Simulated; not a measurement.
# Simulated STM of Ag(100)-p(2x2)-La, bridge site, part 2 of 3

What would an STM show on Ag(100)-p(2x2)-La, bridge site at several biases?

Plane-wave DFT, LDA, built-in PAW (the session's first sound run).

So far, work function, upper face (eV): step 2 (relaxation) 2.51.

## Step 3: Band densities for the images

This step: plane-wave DFT, LDA, built-in PAW; Tersoff-Hamann images.

In the Tersoff-Hamann model the current follows the density of the states between the Fermi level and the bias, at the tip's place. That density is a faint tail, so the mesh is dense, empty bands are added and converged tightly, and narrow windows give the spectrum.

File input.yaml:

```yaml
crystal:
  lattice:
    - [5.7841334701, 0.0, 0.0]
    - [0.0, 5.7841334701, 0.0]
    - [0.0, 0.0, 26.4205750638]
  atoms:
    - { symbol: Ag, position: [0.25, 0.25, 0.3217189626] }
    - { symbol: Ag, position: [0.25, 0.75, 0.3217189626] }
    - { symbol: Ag, position: [0.75, 0.25, 0.3217189626] }
    - { symbol: Ag, position: [0.75, 0.75, 0.3217189626] }
    - { symbol: Ag, position: [0.0, 0.0, 0.39912076] }
    - { symbol: Ag, position: [0.0, 0.5, 0.39912076] }
    - { symbol: Ag, position: [0.5, 0.0, 0.39912076] }
    - { symbol: Ag, position: [0.5, 0.5, 0.39912076] }
    - { symbol: Ag, position: [0.25, 0.2563932403, 0.4733844807] }
    - { symbol: Ag, position: [0.25, 0.7436067597, 0.4733844807] }
    - { symbol: Ag, position: [0.75, 0.2637641009, 0.4710306154] }
    - { symbol: Ag, position: [0.75, 0.7362358991, 0.4710306154] }
    - { symbol: Ag, position: [-0.0198171712, 0.0, 0.5389857904] }
    - { symbol: Ag, position: [0.0053669098, 0.5, 0.5526486869] }
    - { symbol: Ag, position: [0.5198171712, 0.0, 0.5389857904] }
    - { symbol: Ag, position: [0.4946330902, 0.5, 0.5526486869] }
    - { symbol: La, position: [0.25, 0.0, 0.6228107301] }
kpoints:
  mp_grid: { grid: [10, 10, 1] }
hamiltonian:
  xc: lda
scf:
  occupations: { method: fermi_dirac, width: 0.05 }
  convergence: { dr2_threshold: 1.0e-09 }
  n_extra_bands: 33
efield:
  axis: 3
  dipole_correction: true
  ramp_position: 0.97
  ramp_width: 0.06
output:
  band_densities:
    - { e_range: [-0.3, 0] }
    - { e_range: [-1.0, 0] }
    - { e_range: [-2.0, 0] }
    - { e_range: [0, 0.3] }
    - { e_range: [0, 1.0] }
    - { e_range: [0, 2.0] }
    - { e_range: [-2.0, -1.8] }
    - { e_range: [-1.8, -1.6] }
    - { e_range: [-1.6, -1.4] }
    - { e_range: [-1.4, -1.2] }
    - { e_range: [-1.2, -1.0] }
    - { e_range: [-1.0, -0.8] }
    - { e_range: [-0.8, -0.6] }
    - { e_range: [-0.6, -0.4] }
    - { e_range: [-0.4, -0.2] }
    - { e_range: [-0.2, 0.0] }
    - { e_range: [0.0, 0.2] }
    - { e_range: [0.2, 0.4] }
    - { e_range: [0.4, 0.6] }
    - { e_range: [0.6, 0.8] }
    - { e_range: [0.8, 1.0] }
    - { e_range: [1.0, 1.2] }
    - { e_range: [1.2, 1.4] }
    - { e_range: [1.4, 1.6] }
    - { e_range: [1.6, 1.8] }
    - { e_range: [1.8, 2.0] }
  band_residual_tolerance: 0.0001
  dos: { projected: true, e_range: [-5, 4] }
  write_potential: true
  write_density: true
  volumetric_format: npy
```

Launch:

```sh
dft run input.yaml --threads 4 --pin off --max-ram 12288MiB --backend cpu --events-out ev --progress --plain --runs-dir out
```

Numbers of over 12 decimals in the logs are rounded to 6 here.

What it wrote:

```text
La: projections on atomic orbitals take those of the free atom [Kr 4d10] 4f0 5s2 5p6 5d1 6s2, of charge +0.00 (hamiltonian.pseudopotentials.projection_atoms); the dataset's partial waves leave at most 1.9e-5 of an orbital's norm unspanned inside its sphere
[...]
Crystal: 17 atoms, lattice volume = 883.932 Å³
Basis set: ecut = 420 eV, 17373 PW (Γ)
Bands: 191, of which v1, the nominal top of the filled ones, is band 158 counted from 1 (157 counted from 0)
Symmetry: 4 space group operations
[...]
k-points: 36 of 100
[...]
SCF iter   1: F=—  HF=-125400.444859 eV  |F-HF|=—  |Δ(HF+E_count)|=         —  Δρ=7.43e-3  dr2=1.56e0  ethr=1.77e-3  p=0.352 e·Å  D=7.21e-2 V/Å  ΔV_dip=-1.90 eV  dr2_dipole=6.23e-1  V_vac-E_F(+/−)=2.62/4.52 eV  ⟨swp⟩=6.9  Hψ=27158  notcnv=0  defer=186
[...]
SCF iter  12: F=-125400.287021 eV  HF=-125400.287021 eV  |F-HF|=1.75e-10  |Δ(HF+E_count)|=   1.57e-9  Δρ=2.30e-7  dr2=5.27e-10  ethr=1.00e-12  p=0.411 e·Å  D=8.41e-2 V/Å  ΔV_dip=-2.22 eV  dr2_dipole=4.21e-14  V_vac-E_F(+/−)=2.47/4.70 eV  ⟨swp⟩=19.6  Hψ=25961  notcnv=0
SCF 1 converged in 12 iterations: F = -125400.287021 eV  dr2 = 5.27e-10
[...]
NSCF: frozen V_eff on 30 k-points
efield: sawtooth ramp at fractional position 0.9700 (kept from the solve that this one continues, or follows in the run), width 0.0600; the density the first Hamiltonian is built on has a dipole p = 0.411 e·Å; the dipole correction subtracts the counter field D = 8.41e-2 V/Å, which shifts the + side's vacuum level by -2.22 eV against the − side's; the planar-averaged density in the ramp window peaks in size at 1.0e-6 e/Å³
[...]
SCF converged after 12 iterations
Free energy (F): -125400.287021 eV
[...]
Internal energy: -125400.227765 eV  (E = F + TS)
E sigma→0 (E₀):  -125400.257393 eV
Entropy (-TS):   -0.059257 eV (-3.486 meV/atom)
Fermi energy:    3.513252 eV
Dipole field:    D = 0.084099 V/Å  (p = 0.410816 e·Å, saw-weighted, corrected)
Work function:   Φ+ = 2.4739 eV   Φ− = 4.6959 eV
[...]
--- Band table (eV; the first three rows and the last of 36) ---
  k-point 0: bands = [... 154 lower, 2.7766, 2.8174, 3.0012, 3.0324, 3.5756, 3.6256, 3.6749, 3.8536, ... 29 higher]
  k-point 1: bands = [... 154 lower, 2.7930, 2.8077, 3.0911, 3.4759, 3.6548, 3.7080, 3.8585, 3.8954, ... 29 higher]
  k-point 2: bands = [... 154 lower, 2.9188, 2.9786, 3.2651, 3.3985, 3.8484, 3.8790, 3.8814, 3.9060, ... 29 higher]
  k-point 35: bands = [... 154 lower, 1.6775, 1.7157, 3.0767, 3.2681, 3.4141, 3.4948, 3.8945, 3.8946, ... 29 higher]
--- Band densities, each state counted as filled ---
  window                                       electrons  max residual (eV)  cut levels
  e_range: [-0.3, 0]                            1.580000             2.3e-6           0
  e_range: [-1, 0]                              5.600000             2.3e-6           0
  e_range: [-2, 0]                              9.980000             2.3e-6           0
  e_range: [0, 0.3]                             2.700000             2.0e-5           0
  e_range: [0, 1]                              23.300000             3.7e-5           0
  e_range: [0, 2]                              31.400000             2.6e-5           0
  e_range: [-2, -1.8]                           0.860000             2.0e-6           0
  e_range: [-1.8, -1.6]                         0.660000             2.0e-6           0
  e_range: [-1.6, -1.4]                         1.120000             2.0e-6           0
  e_range: [-1.4, -1.2]                         0.720000             1.9e-6           0
  e_range: [-1.2, -1]                           1.020000             2.0e-6           0
  e_range: [-1, -0.8]                           0.880000             1.9e-6           0
  e_range: [-0.8, -0.6]                         1.360000             2.0e-6           0
  e_range: [-0.6, -0.4]                         0.740000             2.0e-6           0
  e_range: [-0.4, -0.2]                         1.420000             2.1e-6           0
  e_range: [-0.2, 0]                            1.200000             2.3e-6           0
  e_range: [0, 0.2]                             1.840000             2.0e-5           0
  e_range: [0.2, 0.4]                           8.320000             2.1e-5           0
  e_range: [0.4, 0.6]                           8.480000             3.7e-5           0
  e_range: [0.6, 0.8]                           2.300000             3.2e-5           0
  e_range: [0.8, 1]                             2.360000             2.8e-5           0
  e_range: [1, 1.2]                             1.500000             2.6e-5           0
  e_range: [1.2, 1.4]                           1.900000             3.5e-5           0
  e_range: [1.4, 1.6]                           1.740000             1.8e-5           0
  e_range: [1.6, 1.8]                           1.500000             1.4e-5           0
  e_range: [1.8, 2]                             1.460000             4.6e-6           0
```

The job ended after 9.5 min (4 threads of Arm Neoverse V2, shared host; peak memory 7.4 GiB; 38 min of CPU time).

Numbers from this step:

```yaml
energy_at_zero_smearing: -125400.2574 eV
work_function_upper_face: 2.474 eV
work_function_lower_face: 4.696 eV
dipole_along_the_normal: 0.4108 e·Å
decay_constant_at_minus_0p3_v: 0.7709 Å⁻¹
decay_constant_at_minus_1_v: 0.8006 Å⁻¹
decay_constant_at_minus_2_v: 0.8164 Å⁻¹
decay_constant_at_plus_0p3_v: 0.7051 Å⁻¹
decay_constant_at_plus_1_v: 0.6659 Å⁻¹
step_between_the_vacuum_levels: -2.222 eV
```

Tip height over the top atom over a1 and a2. Constant current at the density 7.306e-05 e/Å^3, sample bias +0.3 V.

Ten even steps from '0' (4.61 Å) to '9' (5.27 Å):
```
88999999988776666677
78899999887766666667
77888988877665555566
67778887776655444556
56677777665544333445
45566666554433222334
34455555443322111223
23344444332211000112
22333333322110000011
22333333322100000001
22333333322110000011
23344444332211000112
34455555443322111223
45566666554433222334
56677777665544333445
67778887776655444556
77888988877665555566
78899999887766666667
88999999988776666677
88999999988776666677
```
Columns: a1 from 0 to 0.95; rows upwards: a2 from 0 to 0.95.

Tip height over the top atom over a1 and a2. Constant current at the density 2.993e-04 e/Å^3, sample bias -0.3 V.

Ten even steps from '0' (2.17 Å) to '9' (3.53 Å):
```
78999999987765444567
78899999887655444556
77889998877654434456
67788888776543333345
56677777665433222334
45566666554332111233
34555555543321111123
33445554433211000112
23444444432210000012
23344444332210000012
23444444432210000012
33445554433211000112
34555555543321111123
45566666554332111233
56677777665433222334
67788888776543333345
77889998877654434456
78899999887655444556
78999999987765444567
88999999988765444567
```
Columns: a1 from 0 to 0.95; rows upwards: a2 from 0 to 0.95.

Tip height over the top atom over a1 and a2. Constant current at the density 1.013e-03 e/Å^3, sample bias -2 V.

Ten even steps from '0' (2.16 Å) to '9' (3.50 Å):
```
78999999987765444567
78899999887655444556
77889998877654333456
67788888776543333345
56777777765443222344
55667776655432111234
45566666554321101123
34555555543221000122
34455555443210000012
33445554433210000012
34455555443210000012
34555555543221000122
45566666554321101123
55667776655432111234
56777777765443222344
67788888776543333345
77889998877654333456
78899999887655444556
78999999987765444567
78999999987765444567
```
Columns: a1 from 0 to 0.95; rows upwards: a2 from 0 to 0.95.

Tip height over the top atom over a1 and a2. Constant current at the density 3.877e-05 e/Å^3, sample bias -2 V.

Ten even steps from '0' (4.69 Å) to '9' (5.24 Å):
```
78999999987665444566
78899999887655444556
67888988876654434456
66788888766543333345
56677777665433222334
45566666554332212233
34555655543321111123
33445554433211000112
23444444432210000012
23344444332110000011
23444444432210000012
33445554433211000112
34555655543321111123
45566666554332212233
56677777665433222334
66788888766543333345
67888988876654434456
78899999887655444556
78999999987665444566
78999999987665444566
```
Columns: a1 from 0 to 0.95; rows upwards: a2 from 0 to 0.95.

Density over a1 and a2. Constant height 5 Å over the top atom, sample bias -0.3 V.

Ten even steps from '0' (0.89 × 1e-5 e/Å³) to '9' (2.15 × 1e-5 e/Å³):
```
67899999876543333345
56789998765443222344
56678887665432222234
45667776654322212223
34555655543221111122
23444444432211111112
22333433322110000011
12233333221100000001
11222222211100000001
11222222211000000000
11222222211100000001
12233333221100000001
22333433322110000011
23444444432211111112
34555655543221111122
45667776654322212223
56678887665432222234
56789998765443222344
67899999876543333345
67899999876543333345
```
Columns: a1 from 0 to 0.95; rows upwards: a2 from 0 to 0.95.

Table of local density of states 4 A over the top atom by energy, zero at the Fermi level; values in e/(Å³ eV):

```tsv
energy (eV)	mean over the cell	over La (atom 17)
-1.90	1.1e-5	3.0e-5
-1.70	1.2e-5	3.2e-5
-1.50	1.9e-5	5.3e-5
-1.30	1.3e-5	4.4e-5
-1.10	4.2e-5	8.2e-5
-0.90	1.0e-4	2.0e-4
-0.70	2.1e-4	3.7e-4
-0.50	9.4e-5	1.6e-4
-0.30	2.6e-4	5.1e-4
-0.10	2.8e-4	5.4e-4
0.10	0.00130	0.00251
0.30	0.00151	0.00262
0.50	9.0e-4	0.00155
0.70	0.00150	0.00227
0.90	0.00327	0.00600
1.10	0.00290	0.00677
1.30	0.00330	0.00771
1.50	0.00186	0.00507
1.70	0.00185	0.00321
1.90	0.00204	0.00301
```

States from -2 to 0 eV. Table of planar mean of the window's density by height over the top atom:

```tsv
height over the top atom (Å)	planar mean of the window's density (e/Å³)
1.50	0.00706
1.75	0.00536
2.00	0.00399
2.25	0.00290
2.50	0.00208
2.75	0.00146
3.00	0.00101
3.25	6.9e-4
3.50	4.7e-4
3.75	3.2e-4
4.00	2.1e-4
4.25	1.4e-4
4.50	9.1e-5
4.75	6.0e-5
5.00	3.9e-5
5.25	2.5e-5
5.50	1.6e-5
5.75	1.0e-5
6.00	6.7e-6
6.25	4.3e-6
6.50	2.7e-6
6.75	1.7e-6
7.00	1.1e-6
7.25	7.0e-7
```

Projected DOS per atom over height of the atomic layer and energy from the Fermi level. Layers: Ag4 Ag4 Ag4 Ag4 La from below.

Ten even steps from '0' (0 states/eV) to '9' (37 states/eV), each cell a mean:
```
00000
00000
00000
00000
00000
00000
00000
00001
00009
00001
00000
00000
00000
00000
00000
00000
00000
11000
10000
10000
00000
00000
```
Columns: height of the atomic layer (Å) from 8.5 to 16.5; rows upwards: energy from the Fermi level (eV) from -4.97 to 3.92.

Band density in the ca plane at fractional y = 0.000, with atoms of Ag and La within 0.2 Å of it.

Ten steps, logarithmic in the rise over the least value, from '0' (0.00 × 1e-2 Å⁻³) to '9' (3.41 × 1e-2 Å⁻³), each cell a mean:
```
34444436887555554689866766554432211000000000
44554434554555554467666665544332110000000000
44554433334555555556666555443322110000000000
44554433344555555555555554433322110000000000
44554433334555555556666555443322110000000000
44554434555555554467666665544332110000000000
34444446886555554689866766554432211000000000
34444446886555555689767877765543211000000000
44444456775555555677678888876543221000000000
44544445445555455566678888887654321000000000
45554444445554445556778899987654321000000000
45554444445554445556778899987654321000000000
44544445445555455566678888887654321000000000
44444456675555555677678888876543221000000000
34444446896555555689867777765543211000000000
```
Columns run along c (16.0 Å, from fractional 0.28 to 0.89 of the cell), rows up along a (5.8 Å). Atoms in or near the plane, at fractional coordinates: Ag at (0.40, 0.00), Ag at (0.40, 0.50), Ag at (0.54, 0.98), Ag at (0.54, 0.52), La at (0.62, 0.25).

Band density in the ca plane at fractional y = 0.000, with atoms of Ag and La within 0.2 Å of it.

Values in units of 1e-2 Å⁻³, 8 rows by 16 columns, each cell a mean:
```
0.9 1.0 1.7 4.0 1.3 1.1 3.1 3.7 1.9 1.1 0.6 0.2 0.1 0.0 0.0 0.0
1.2 1.2 0.8 1.0 1.3 1.3 1.4 1.8 1.2 0.7 0.4 0.2 0.0 0.0 0.0 0.0
1.1 1.2 0.9 1.1 1.3 1.3 1.4 2.0 1.4 0.8 0.4 0.2 0.0 0.0 0.0 0.0
0.8 1.0 2.1 5.8 1.3 1.1 4.0 4.6 2.2 1.4 0.8 0.3 0.1 0.0 0.0 0.0
0.8 0.9 1.7 3.9 1.2 1.2 3.0 3.1 3.9 3.0 1.6 0.5 0.1 0.0 0.0 0.0
1.1 1.1 1.0 1.1 0.9 1.1 1.8 3.1 4.5 5.9 2.8 0.6 0.1 0.0 0.0 0.0
1.0 1.1 1.1 1.3 1.0 1.1 1.9 2.9 4.5 5.1 2.5 0.6 0.1 0.0 0.0 0.0
0.8 0.9 2.0 5.6 1.3 1.2 3.8 4.0 3.4 2.4 1.3 0.4 0.1 0.0 0.0 0.0
```
Columns run along c (16.0 Å, from fractional 0.28 to 0.89 of the cell), rows up along a (5.8 Å). Atoms in or near the plane, at fractional coordinates: Ag at (0.40, 0.00), Ag at (0.40, 0.50), Ag at (0.54, 0.98), Ag at (0.54, 0.52), La at (0.62, 0.25).

Band density in the ca plane at fractional y = 0.000, with atoms of Ag and La within 0.2 Å of it.

Values in Å⁻³, 8 rows by 16 columns, each cell a mean:
```
0.02 0.02 0.04 0.09 0.02 0.02 0.05 0.06 0.03 0.02 0.01 0.00 0.00 0.00 0.00 0.00
0.02 0.02 0.02 0.02 0.02 0.02 0.02 0.04 0.02 0.01 0.00 0.00 0.00 0.00 0.00 0.00
0.02 0.02 0.02 0.02 0.02 0.02 0.02 0.04 0.03 0.01 0.01 0.00 0.00 0.00 0.00 0.00
0.01 0.02 0.05 0.13 0.02 0.02 0.07 0.08 0.04 0.02 0.01 0.00 0.00 0.00 0.00 0.00
0.02 0.02 0.04 0.09 0.02 0.02 0.05 0.05 0.05 0.04 0.02 0.01 0.00 0.00 0.00 0.00
0.02 0.02 0.02 0.02 0.02 0.02 0.03 0.05 0.06 0.07 0.03 0.01 0.00 0.00 0.00 0.00
0.02 0.02 0.02 0.03 0.02 0.02 0.03 0.05 0.06 0.07 0.03 0.01 0.00 0.00 0.00 0.00
0.01 0.02 0.04 0.13 0.02 0.02 0.06 0.06 0.05 0.03 0.02 0.01 0.00 0.00 0.00 0.00
```
Columns run along c (16.0 Å, from fractional 0.28 to 0.89 of the cell), rows up along a (5.8 Å). Atoms in or near the plane, at fractional coordinates: Ag at (0.40, 0.00), Ag at (0.40, 0.50), Ag at (0.54, 0.98), Ag at (0.54, 0.52), La at (0.62, 0.25).

By hand: a state at energy E under a flat barrier decays with κ = 0.512 √(barrier in eV) Å⁻¹. For the window at +0.3 V the mean barrier is 2.47 − (+0.15) = 2.32 eV, so κ = 0.78 Å⁻¹ for states at the zone centre; the fit gives 0.71 Å⁻¹. It is smaller, as where the barrier has not reached its full height so near the surface.

Over the biases and setpoints the corrugation runs from 0.53 to 1.4 Å.

## Step 4: The same run with other settings

A run with a changed input: it repeats the earlier run that gave the images with kpoints.mp_grid.grid from [10, 10, 1] to [3, 3, 1]; its output block differs too.

input.yaml, the sections that differ from step 3:

```yaml
kpoints:
  mp_grid: { grid: [3, 3, 1] }
output:
  band_densities: [{ e_range: [-1.0, 0] }, { e_range: [0, 1.0] }]
  write_potential: true
  write_density: true
  volumetric_format: npy
# crystal, hamiltonian, scf, efield: as in step 3
```

What it wrote:

```text
[...]
Crystal: 17 atoms, lattice volume = 883.932 Å³
Basis set: ecut = 420 eV, 17373 PW (Γ)
Bands: 191, of which v1, the nominal top of the filled ones, is band 158 counted from 1 (157 counted from 0)
Symmetry: 4 space group operations
[...]
k-points: 4 of 9
[...]
SCF iter   1: F=—  HF=-125400.007543 eV  |F-HF|=—  |Δ(HF+E_count)|=         —  Δρ=7.28e-3  dr2=1.06e0  ethr=1.77e-3  p=0.352 e·Å  D=7.21e-2 V/Å  ΔV_dip=-1.90 eV  dr2_dipole=2.79e-1  V_vac-E_F(+/−)=2.70/4.60 eV  ⟨swp⟩=7.2  Hψ=2946  notcnv=0  defer=36
[...]
SCF iter  13: F=-125399.858632 eV  HF=-125399.858632 eV  |F-HF|=4.07e-10  |Δ(HF+E_count)|=   1.31e-9  Δρ=1.25e-7  dr2=1.62e-10  ethr=1.00e-12  p=0.407 e·Å  D=8.33e-2 V/Å  ΔV_dip=-2.20 eV  dr2_dipole=7.74e-12  V_vac-E_F(+/−)=2.52/4.72 eV  ⟨swp⟩=13.5  Hψ=2805  notcnv=0
SCF 1 converged in 13 iterations: F = -125399.858632 eV  dr2 = 1.62e-10
[...]
SCF converged after 13 iterations
Free energy (F): -125399.858632 eV
[...]
Internal energy: -125399.776708 eV  (E = F + TS)
E sigma→0 (E₀):  -125399.817670 eV
Entropy (-TS):   -0.081924 eV (-4.819 meV/atom)
Fermi energy:    3.469366 eV
Dipole field:    D = 0.083333 V/Å  (p = 0.407075 e·Å, saw-weighted, corrected)
Work function:   Φ+ = 2.5161 eV   Φ− = 4.7178 eV
[...]
--- Band table (eV) ---
  k-point 0: bands = [... 154 lower, 2.8561, 2.8638, 2.9940, 3.0269, 3.5612, 3.5721, 3.6783, 3.9099, ... 29 higher]
  k-point 1: bands = [... 154 lower, 3.2478, 3.3241, 3.3279, 3.8268, 3.9078, 3.9119, 3.9350, 3.9567, ... 29 higher]
  k-point 2: bands = [... 154 lower, 3.1060, 3.2766, 3.4766, 3.8569, 3.8883, 3.9223, 3.9435, 3.9584, ... 29 higher]
  k-point 3: bands = [... 154 lower, 1.8047, 2.1217, 3.1770, 3.3705, 3.5194, 3.8193, 3.9494, 3.9581, ... 29 higher]
--- Band densities, each state counted as filled ---
  window                                       electrons  max residual (eV)  cut levels
  e_range: [-1, 0]                              6.222222             1.9e-6           0
  e_range: [0, 1]                              22.222222             3.0e-4           0
```

The job ended after 41 s (4 threads; peak memory 2.9 GiB; 2.3 min of CPU time).

```tsv
quantity	this run	earlier run	difference
work function, upper face (eV)	2.516	2.474	0.042
work function, lower face (eV)	4.718	4.696	0.022
dipole along the normal (e·Å)	0.4071	0.4108	-0.0037
decay constant at -1 V (Å⁻¹)	0.7974	0.8006	-0.0033
corrugation at -1 V, setpoint from 3 Å (Å)	1.267	1.303	-0.035
decay constant at +1 V (Å⁻¹)	0.6938	0.6659	0.028
```

What moves beyond 0.01 in its unit (for the dipole 0.5 % and 5e-5 e·Å, for corrugations under 0.1 Å a tenth of their size): work function, upper face (+0.0422 eV), corrugation at -1 V, setpoint from 3 Å (-0.0355 Å), decay constant at +1 V (+0.0279 Å⁻¹), work function, lower face (+0.0219 eV) and dipole along the normal (-0.00374 e·Å).

The change shows in the results, which are not taken further.

(Part 2 of 3 ends here.)

[Logs are printed without paths, hosts, clocks, repeated set-up lines and the standing remarks that a program may print on its own settings, such as how far it seeks lower states.]

[Hosts, paths, dates, database ids (printed as entryN), source tags and the programs' standing remarks are cut or masked in the printed files.]
